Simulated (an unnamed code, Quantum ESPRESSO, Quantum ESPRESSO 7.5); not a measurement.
# Thickness dependence of 1T-ZrSe2

What does each added layer of 1T-ZrSe2 bring in screening, and what does it do to the gap?

Method: plane-wave DFT, LDA, GBRV ultrasoft pseudopotentials (geometry by the unnamed code with PAW datasets; geometry under PBE and PBE-D3(BJ)), in Quantum ESPRESSO 7.5.

## 1. The structure

The cell holds 3 atoms: 2 Se and 1 Zr. Its edges and angles: a = 3.800 Å, b = 3.800 Å, c = 20.463 Å, α = 90.0°, β = 90.0°, γ = 120.0°. It derives from ZrSe2. Vacuum lies along c.

Structure file:

```cif
data_structure
_symmetry_space_group_name_H-M 'P 1'
_symmetry_Int_Tables_number 1
_cell_length_a 3.8000
_cell_length_b 3.8000
_cell_length_c 20.4633
_cell_angle_alpha 90.000
_cell_angle_beta 90.000
_cell_angle_gamma 120.000
_cell_volume 255.90
loop_
_atom_site_label
_atom_site_type_symbol
_atom_site_fract_x
_atom_site_fract_y
_atom_site_fract_z
_atom_site_occupancy
Se1 Se 0.66667 0.33333 0.41538 1
Zr2 Zr 0.00000 0.00000 0.50000 1
Se3 Se 0.33333 0.66667 0.58462 1
```

## 2. Relaxation with the unnamed code, 1 layer

A relaxation in the unnamed code fixes the structure of this slab for the runs on it.

Contents of input.yaml:

```yaml
crystal:
  lattice:
    - [3.8, 0.0, 0.0]
    - [-1.9, 3.2908965344, 0.0]
    - [0.0, 0.0, 20.4633461662]
  atoms:
    - { symbol: Se, position: [0.6666666667, 0.3333333333, 0.4153768368] }
    - { symbol: Zr, position: [0.0, 0.0, 0.5] }
    - { symbol: Se, position: [0.3333333333, 0.6666666667, 0.5846231632] }
kpoints:
  mp_grid: { grid: [6, 6, 1] }
hamiltonian:
  xc: pbe
scf:
  occupations: { method: fermi_dirac, width: 0.05 }
  convergence: { dr2_threshold: 1.0e-08 }
efield:
  axis: 3
  dipole_correction: true
  ramp_position: 0.97
  ramp_width: 0.04
relax:
  f_tol: 0.01
  cell: { fix: [c, alpha, beta] }
output:
  write_potential: true
  write_density: true
  volumetric_format: npy
```

The run is started by

```console
dft run input.yaml --threads 4 --pin off --max-ram 8192MiB --backend cpu --events-out ev --progress --plain --runs-dir out
```

Numbers of over 12 decimals in the logs are rounded to 6 here.

Log:

```text
Warning: relax.cell: scf.convergence.dr2_threshold = 1e-8 eV is looser than the 3e-10 eV advised for a relaxation that steers and ends on the stress (1e-10 eV for each atom of the cell: 3). What an SCF threshold leaves in a stress goes as its square root, and in the free energy as the threshold itself, and one threshold admits the most on a small cell: [figures from the program's tests cut] Set scf.convergence.dr2_threshold to 3e-10 eV or tighter. The threshold is an SCF's pass mark: one that does not reach it within its budget of iterations ends unconverged, or closes short of it on a stop that the run arms, and scf.convergence.dr2_threshold's page says what that costs each kind of run
Engine: dft, aarch64-unknown-linux-gnu
Pseudopotentials: kind: paw
Pseudopotential: Se, paw, valence charge 16, recommended cutoff 420 eV (normal), Se.paw
Pseudopotential: Zr, paw, valence charge 12, recommended cutoff 420 eV (normal), Zr.paw
Functional definition: PBE
  parameter kappa = 0.804
  parameter beta = 0.066725
  exchange = pbe_x(kappa = kappa, mu = beta*pi^2/3)
  correlation = pbe_c(beta = beta)
Crystal: 3 atoms, lattice volume = 255.902 Å³
Basis set: ecut = 420 eV, 4977 PW (Γ), exchange–correlation on 54×54×288 points (8 copies of the dense FFT grid, shifted against one another)
Bands: 27, of which v1, the nominal top of the filled ones, is band 22 counted from 1 (21 counted from 0)
Symmetry: 6 space group operations
k-points: 7 of 36 (time reversal used)
Non-local potential: Se, projectors of the file, l = 0: 2, l = 1: 2, l = 2: 3, l = 3: 1
Non-local potential: Zr, projectors of the file, l = 0: 3, l = 1: 2, l = 2: 2, l = 3: 2
PAW form: soft (Blöchl's): semilocal exchange-correlation on the pseudo side does not see the compensation charge
PAW one-centre angular grid: Se, 590 points (default); XC on 64 Gauss nodes
PAW one-centre angular grid: Zr, 590 points (default); XC on 64 Gauss nodes
Initial density: superposition of atomic densities (neutral atoms: chi_scale 0, normalization atom), corrected by the library's trained network
Initial wavefunctions: pseudopotential atomic-orbital guess
Functional: x = pbe(κ = 0.804, μ = 0.219515), c = pbe(β = 0.066725)
SCF iter   1: F=—  HF=-15125.834070 eV  |F-HF|=—  |Δ(HF+E_count)|=         —  Δρ=7.62e-4  dr2=4.87e-3  ethr=1.77e-3  p=-0.000 e·Å  D=-1.44e-6 V/Å  ΔV_dip=0.00 eV  dr2_dipole=8.57e-9  V_vac-E_F(+/−)=5.30/5.30 eV  ⟨swp⟩=7.1  Hψ=839  notcnv=0
efield: sawtooth ramp at fractional position 0.9700 (set: `efield.ramp_position`, or a place that a band, a saddle search or an elastic batch's reference lends), width 0.0400; the density the first Hamiltonian is built on has a dipole p = -0.000 e·Å; the dipole correction subtracts the counter field D = -1.44e-6 V/Å, which shifts the + side's vacuum level by +0.00 eV against the − side's; the planar-averaged density in the ramp window peaks in size at 7.5e-6 e/Å³
preconditioner: auto → LDOS  [insulator: Δε(μ)=0.147 eV  Ē_g=7.342 eV  σ=0.050 eV  W_gap=0.62  n_scr=42 (ndim 8)  ℏωp=9.3 eV  f_vac=0.668  D(μ)=0.84/eV (n_scr^D=4)  ε∞_Penn≈2.6  β→1.0]
SCF iter   2: F=—  HF=-15125.836855 eV  |F-HF|=—  |Δ(HF+E_count)|=   2.78e-3  Δρ=1.05e-3  dr2=1.72e-2  ethr=1.11e-5  p=-0.000 e·Å  D=-1.96e-5 V/Å  ΔV_dip=0.00 eV  dr2_dipole=3.58e-8  V_vac-E_F(+/−)=5.50/5.50 eV  ⟨swp⟩=3.3  Hψ=484  notcnv=0  defer=1
SCF iter   3: F=—  HF=-15125.834285 eV  |F-HF|=—  |Δ(HF+E_count)|=   2.57e-3  Δρ=1.17e-4  dr2=6.57e-5  ethr=1.11e-5  p=-0.000 e·Å  D=-6.25e-7 V/Å  ΔV_dip=0.00 eV  dr2_dipole=2.21e-9  V_vac-E_F(+/−)=5.41/5.41 eV  ⟨swp⟩=2.0  Hψ=264  notcnv=0  defer=1
SCF iter   4: F=—  HF=-15125.834269 eV  |F-HF|=—  |Δ(HF+E_count)|=   1.58e-5  Δρ=3.71e-5  dr2=5.86e-6  ethr=1.49e-7  p=0.000 e·Å  D=4.11e-6 V/Å  ΔV_dip=-0.00 eV  dr2_dipole=1.44e-9  V_vac-E_F(+/−)=5.41/5.41 eV  ⟨swp⟩=3.0  Hψ=369  notcnv=0  defer=1
SCF iter   5: F=—  HF=-15125.834330 eV  |F-HF|=—  |Δ(HF+E_count)|=   6.09e-5  Δρ=8.39e-6  dr2=2.00e-7  ethr=1.33e-8  p=-0.000 e·Å  D=-2.54e-6 V/Å  ΔV_dip=0.00 eV  dr2_dipole=5.17e-11  V_vac-E_F(+/−)=5.41/5.41 eV  ⟨swp⟩=2.0  Hψ=335  notcnv=0  defer=1
SCF iter   6: F=-15125.834330 eV  HF=-15125.834330 eV  |F-HF|=5.23e-8  |Δ(HF+E_count)|=   6.16e-9  Δρ=1.78e-6  dr2=7.01e-9  ethr=2.27e-11  p=-0.000 e·Å  D=-9.82e-7 V/Å  ΔV_dip=0.00 eV  dr2_dipole=2.29e-12  V_vac-E_F(+/−)=5.41/5.41 eV  ⟨swp⟩=7.9  Hψ=1414  notcnv=0
SCF 1 converged in 6 iterations: F = -15125.834330 eV  dr2 = 7.01e-9
  greatest PAW one-centre occupation: 1.000 electrons in one spin orbital (limit 2), on the Se atom at site 2 (counted from 0), in its partial waves of l = 2
relax step   1: F+E_penalty+E_count = -15125.83433036 eV  Δ(F+E_penalty+E_count) = +0.000e0 eV  max|allowed force component| = 1.329e0 eV/Å  Δτ_max = 0.0000 Å  P = -1.797 GPa  Ω = 255.902 Å³  fix = [c, alpha, beta]  reactions: c -2.883 GPa  (6 SCF iters, accepted)
Crystal: 3 atoms, lattice volume = 254.260 Å³
Basis set: ecut = 420 eV, 4941 PW (Γ), exchange–correlation on 54×54×288 points (8 copies of the dense FFT grid, shifted against one another)
Initial density: handed on by an earlier stage of this run
Initial wavefunctions: those handed on with the density
iter 1 solved again at ethr=5.53e-4 eV; its pass at ethr=3.10e-3 eV (dr2=2.43e-1 eV) is discarded
SCF iter   1: F=—  HF=-15126.063348 eV  |F-HF|=—  |Δ(HF+E_count)|=         —  Δρ=5.15e-3  dr2=2.44e-1  ethr=5.53e-4  p=-0.000 e·Å  D=-3.02e-6 V/Å  ΔV_dip=0.00 eV  dr2_dipole=9.03e-11  V_vac-E_F(+/−)=5.51/5.51 eV  ⟨swp⟩=1.3  Hψ=900  notcnv=0
efield: sawtooth ramp at fractional position 0.9700 (set: `efield.ramp_position`, or a place that a band, a saddle search or an elastic batch's reference lends), width 0.0400; the density the first Hamiltonian is built on has a dipole p = -0.000 e·Å; the dipole correction subtracts the counter field D = -3.02e-6 V/Å, which shifts the + side's vacuum level by +0.00 eV against the − side's; the planar-averaged density in the ramp window peaks in size at 7.1e-6 e/Å³
preconditioner: auto → Resta (q_TF=auto, 2.037 Å⁻¹)  ε∞=2.4  [insulator: Δε(μ)=0.455 eV  Ē_g=7.757 eV  σ=0.050 eV  W_gap=0.98  n_scr=42 (ndim 8)  ℏωp=9.3 eV  f_vac=0.687  D(μ)=0.06/eV (n_scr^D=0)  ε∞_Penn≈2.4  vacuum switching on, ρ_ref=4.4e-3 e/Å³]
SCF iter   2: F=—  HF=-15126.027667 eV  |F-HF|=—  |Δ(HF+E_count)|=   3.57e-2  Δρ=3.12e-3  dr2=4.86e-2  ethr=5.53e-4  p=0.000 e·Å  D=1.88e-6 V/Å  ΔV_dip=-0.00 eV  dr2_dipole=9.69e-11  V_vac-E_F(+/−)=5.24/5.24 eV  ⟨swp⟩=2.7  Hψ=274  notcnv=0
[...]
SCF iter   7: F=—  HF=-15126.043507 eV  |F-HF|=—  |Δ(HF+E_count)|=   1.35e-7  Δρ=2.86e-6  dr2=1.55e-7  ethr=2.27e-11  p=0.000 e·Å  D=2.44e-5 V/Å  ΔV_dip=-0.00 eV  dr2_dipole=4.20e-8  V_vac-E_F(+/−)=5.39/5.39 eV  ⟨swp⟩=10.1  Hψ=1211  notcnv=0
SCF iter   8: F=—  HF=-15126.043507 eV  |F-HF|=—  |Δ(HF+E_count)|=   8.82e-9  Δρ=1.23e-6  dr2=1.41e-8  ethr=2.35e-10  p=-0.000 e·Å  D=-5.04e-6 V/Å  ΔV_dip=0.00 eV  dr2_dipole=3.30e-9  V_vac-E_F(+/−)=5.39/5.39 eV  ⟨swp⟩=2.0  Hψ=214  notcnv=0
SCF iter   9: F=-15126.043507 eV  HF=-15126.043507 eV  |F-HF|=1.02e-9  |Δ(HF+E_count)|=   9.55e-9  Δρ=2.72e-7  dr2=6.04e-10  ethr=2.27e-11  p=0.000 e·Å  D=2.49e-7 V/Å  ΔV_dip=-0.00 eV  dr2_dipole=1.25e-10  V_vac-E_F(+/−)=5.39/5.39 eV  ⟨swp⟩=8.1  Hψ=1025  notcnv=0
SCF 3 converged in 9 iterations: F = -15126.043507 eV  dr2 = 6.04e-10
  greatest PAW one-centre occupation: 1.000 electrons in one spin orbital (limit 2), on the Se atom at site 0 (counted from 0), in its partial waves of l = 2
relax step   3: F+E_penalty+E_count = -15126.04350697 eV  Δ(F+E_penalty+E_count) = -2.522e-2 eV  max|allowed force component| = 5.562e-2 eV/Å  Δτ_max = 0.0458 Å  P = -0.084 GPa  Ω = 256.944 Å³  energy of the carried Pulay correction = -2.600e-5 eV  fix = [c, alpha, beta]  reactions: c -0.110 GPa  (9 SCF iters, accepted)
[...]
relax step   4: F+E_penalty+E_count = -15126.04383683 eV  Δ(F+E_penalty+E_count) = -3.299e-4 eV  max|allowed force component| = 2.239e-3 eV/Å  Δτ_max = 0.0050 Å  P = -0.004 GPa  Ω = 256.795 Å³  energy of the carried Pulay correction = -2.229e-5 eV  fix = [c, alpha, beta]  reactions: c -0.005 GPa  (7 SCF iters, accepted)
Initial wavefunctions: pseudopotential atomic-orbital guess (no wavefunctions were taken with the density)
iter 1 solved again at ethr=5.64e-8 eV; its pass at ethr=3.10e-3 eV (dr2=2.48e-5 eV) is discarded
SCF iter   1: F=—  HF=-15126.040842 eV  |F-HF|=—  |Δ(HF+E_count)|=         —  Δρ=1.20e-4  dr2=7.70e-7  ethr=5.64e-8  p=-0.000 e·Å  D=-8.90e-8 V/Å  ΔV_dip=0.00 eV  dr2_dipole=1.18e-10  V_vac-E_F(+/−)=5.39/5.39 eV  ⟨swp⟩=4.9  Hψ=1462  notcnv=0
efield: sawtooth ramp at fractional position 0.9700 (set: `efield.ramp_position`, or a place that a band, a saddle search or an elastic batch's reference lends), width 0.0400; the density the first Hamiltonian is built on has a dipole p = -0.000 e·Å; the dipole correction subtracts the counter field D = -8.90e-8 V/Å, which shifts the + side's vacuum level by +0.00 eV against the − side's; the planar-averaged density in the ramp window peaks in size at 2.4e-6 e/Å³
preconditioner: auto → Resta (q_TF=auto, 2.033 Å⁻¹)  ε∞=2.4  [insulator: Δε(μ)=0.518 eV  Ē_g=7.718 eV  σ=0.050 eV  W_gap=0.99  n_scr=42 (ndim 8)  ℏωp=9.3 eV  f_vac=0.681  D(μ)=0.03/eV (n_scr^D=0)  ε∞_Penn≈2.4  vacuum switching on, ρ_ref=4.3e-3 e/Å³]
SCF iter   2: F=—  HF=-15126.042795 eV  |F-HF|=—  |Δ(HF+E_count)|=   1.95e-3  Δρ=6.00e-5  dr2=1.96e-7  ethr=1.75e-9  p=0.000 e·Å  D=2.61e-6 V/Å  ΔV_dip=-0.00 eV  dr2_dipole=1.73e-10  V_vac-E_F(+/−)=5.39/5.39 eV  ⟨swp⟩=3.0  Hψ=289  notcnv=0
SCF iter   3: F=—  HF=-15126.043851 eV  |F-HF|=—  |Δ(HF+E_count)|=   1.06e-3  Δρ=3.24e-6  dr2=5.83e-8  ethr=4.45e-10  p=-0.000 e·Å  D=-7.67e-6 V/Å  ΔV_dip=0.00 eV  dr2_dipole=6.17e-9  V_vac-E_F(+/−)=5.39/5.39 eV  ⟨swp⟩=3.0  Hψ=287  notcnv=0
SCF iter   4: F=-15126.043858 eV  HF=-15126.043857 eV  |F-HF|=8.79e-7  |Δ(HF+E_count)|=   6.18e-6  Δρ=7.34e-7  dr2=6.36e-9  ethr=2.27e-11  p=0.000 e·Å  D=4.88e-6 V/Å  ΔV_dip=-0.00 eV  dr2_dipole=1.12e-9  V_vac-E_F(+/−)=5.39/5.39 eV  ⟨swp⟩=9.7  Hψ=1326  notcnv=0
SCF 5 converged in 4 iterations: F = -15126.043858 eV  dr2 = 6.36e-9
relax step   5: F+E_penalty+E_count = -15126.04385808 eV  Δ(F+E_penalty+E_count) = -2.124e-5 eV  max|allowed force component| = 2.265e-3 eV/Å  Δτ_max = 0.0000 Å  P = -0.003 GPa  Ω = 256.795 Å³  fix = [c, alpha, beta]  reactions: c -0.004 GPa  stress off target by 2.73e-3 GPa on what of the cell is left free  SCF on the basis re-selected at this cell (its energy is not comparable with the rows above)  (4 SCF iters)
basis re-selected at this cell: Δ(F+E_penalty+E_count) = -2.124e-5 eV, ΔP = +0.001 GPa vs the last step (what re-selecting the basis moved, of the pressure what is left beyond the Pulay correction that the steps carried, after the strain that the cell walked since its last selection, with what the two solves' SCF thresholds leave and, on support functions, any second-order correction that the steps lacked; it is no m [...]
WARN: The input density's exchange-correlation potential varies sharply where the density is thin. Do not read a vacuum level from v_tot or v_xc, or from such a field of the output density. On a cell that repeats whose density bears no net charge and no dipole along the vacuum's axis use v_es (v_loc + v_h of the components); under efield.dipole_correction with no amplitude use v_es + v_field, which holds any external [...]
SCF converged after 4 iterations
Free energy (F): -15126.043858 eV
Harris-Foulkes:  -15126.043857 eV  (|F-HF|=8.79e-7)
Internal energy: -15126.043364 eV  (E = F + TS)
E sigma→0 (E₀):  -15126.043611 eV
Entropy (-TS):   -0.000494 eV (-0.165 meV/atom)
Fermi energy:    -1.091330 eV
Dipole field:    D = -0.000035 V/Å  (p = -0.000050 e·Å, saw-weighted, corrected)
Work function:   Φ+ = 5.3906 eV   Φ− = 5.3899 eV
Levels:          The Fermi level and band energies are counted from a zero that moves with the ramp; work functions are not
--- Per-component energies (eV) ---
  E_band       = -1334.456641
  E_kinetic    = 569.049294
  E_local      = -32943.196750  (includes V_loc(G=0)·N_el)
  E_nonlocal   = -1114.191958
  E_hartree    = 16091.024333
  E_xc         = -370.638693
  E_vxc        = -387.865591  (∫ρ·V_xc dr)
  E_paw        = -6775.243741  (= ΣΔE_a)
  E_vpaw       = 359.691453  (= ΣTr[D̂ρ^β])
  E_aug_tail   = -0.001171  (compensation charges beyond the density's cutoff)
  E_efield     = 0.000000  (sawtooth field / dipole correction)
  E_vefield    = 0.000314  (∫n·V_field dr)
  E_ewald      = 9417.155321
  E_smearing   = -0.000494  (= −TS)
  E_closure    = 0.000000  (closes the sum)
  Σ components = -15126.043858   (vs F -15126.043858, Δ=0.00e0)
--- Forces (eV/Å), atoms counted from 1 ---
  atom   1  Se     0.00000000     0.00000000     0.00227115
  atom   2  Zr    -0.00000000     0.00000000    -0.00004972
  atom   3  Se     0.00000000    -0.00000000    -0.00220176
  max |Σ_I F_I| component: 1.97e-5 eV/Å
--- Stress (GPa, compression-positive) ---
       -0.002735       0.000000       0.000000
        0.000000      -0.002735      -0.000000
        0.000000      -0.000000      -0.004455
  P = ⅓ Tr σ = -0.0033 GPa (-0.033 kbar)
--- Band table (eV; the first three rows and the last of 7) ---
  k-point 0: bands = [... 18 lower, -3.8279, -2.4200, -1.3386, -1.3386, -0.2189, -0.2189, 0.3865, 3.1543, ... 1 higher]
  k-point 1: bands = [... 18 lower, -3.7145, -2.9056, -2.0116, -1.9912, -0.2484, 0.5111, 0.8590, 2.2635, ... 1 higher]
  k-point 2: bands = [... 18 lower, -3.9670, -3.6650, -2.4406, -2.3966, -0.6511, 1.0733, 1.3521, 2.8909, ... 1 higher]
  k-point 6: bands = [... 18 lower, -4.7144, -3.4055, -3.4054, -3.2653, 0.4934, 1.0916, 1.0916, 3.0395, ... 1 higher]
--- Relaxed structure (4 steps of the walk, 4 accepted, 1 SCFs on fresh bases) ---
  F+E_penalty+E_count = -15126.04385808 eV   max|allowed force component| = 2.265e-3 eV/Å   (the final SCF, on the basis selected at the relaxed cell)
  cell:  # Å, volume = 256.7948 Å³
    - [3.806619, 0.0, 0]
    - [-1.903310, 3.296629, 0]
    - [0, 0, 20.4633461662]
  atoms:
    - { symbol: Se, position: [0.666667, 0.333333, 0.422907] }
    - { symbol: Zr, position: [0, 0, 0.500000] }
    - { symbol: Se, position: [0.333333, 0.666667, 0.577092] }
```

The job ended after 6.6 s (4 threads of Arm Neoverse V1, shared host; peak memory 0.55 GiB; 24 s of CPU time).

Relaxation path:

```
step  energy less that of the first step (eV)  largest force component (eV/Å)  pressure (GPa)  volume (Å³)
   1                                   0.0000                          1.3295           -1.80       255.90
   2                                  -0.1840                          0.4956            0.82       254.26
   3                                  -0.2092                          0.0556           -0.08       256.94
   4                                  -0.2095                          0.0022            0.00       256.79
  5*                                  -0.2095                          0.0023            0.00       256.79
```

Relaxation steps marked * repeat the geometry before them on a plane-wave basis chosen anew for their cell, so energy and pressure can jump there.

Forces are held to the 6 operations that the run works with; a distortion that breaks them can't arise in this run.

```
cell as run  before  after  change
      a (Å)   3.800  3.807  +0.2 %
      b (Å)   3.800  3.807  +0.2 %
```

The atoms that moved most (Å, along periodic axes as changes of fractional coordinates times the final cell, across vacuum about the mean position):

```
atom     dx     dy      dz  length
 Se3  0.000  0.000  -0.154   0.154
 Se1  0.000  0.000   0.154   0.154
```

The relaxed structure:

```xyz
3
Lattice="3.8066 0.0000 0.0000 -1.9033 3.2966 0.0000 0.0000 0.0000 20.4633" Properties=species:S:1:pos:R:3
Se    1.9033    1.0989    8.6541
Zr    0.0000    0.0000   10.2317
Se    0.0000    2.1978   11.8092
```

Numbers from this step:

- free energy: -15126.0439 eV
- energy at zero smearing: -15126.0436 eV
- Fermi energy: -1.091 eV
- gap by band count: 0.5182 eV
- symmetry operations: 6
- dipole along the normal: -4.95e-5 e·Å
- vacuum level at the upper face over a Fermi level inside the gap: 5.391 eV
- vacuum level at the lower face over a Fermi level inside the gap: 5.390 eV

(Part 1 of 9 ends here.)

[Logs are printed without paths, hosts, clocks, repeated set-up lines and the standing remarks that a program may print on its own settings, such as how far it seeks lower states.]

[Hosts, paths, dates, database ids (printed as entryN), source tags and the programs' standing remarks are cut or masked in the printed files.]

[Maps of the electrostatic potential energy from the unnamed code leave out the sawtooth potential of an applied field or a dipole correction, so their vacuum need not be flat; planar profiles and work functions include it.]
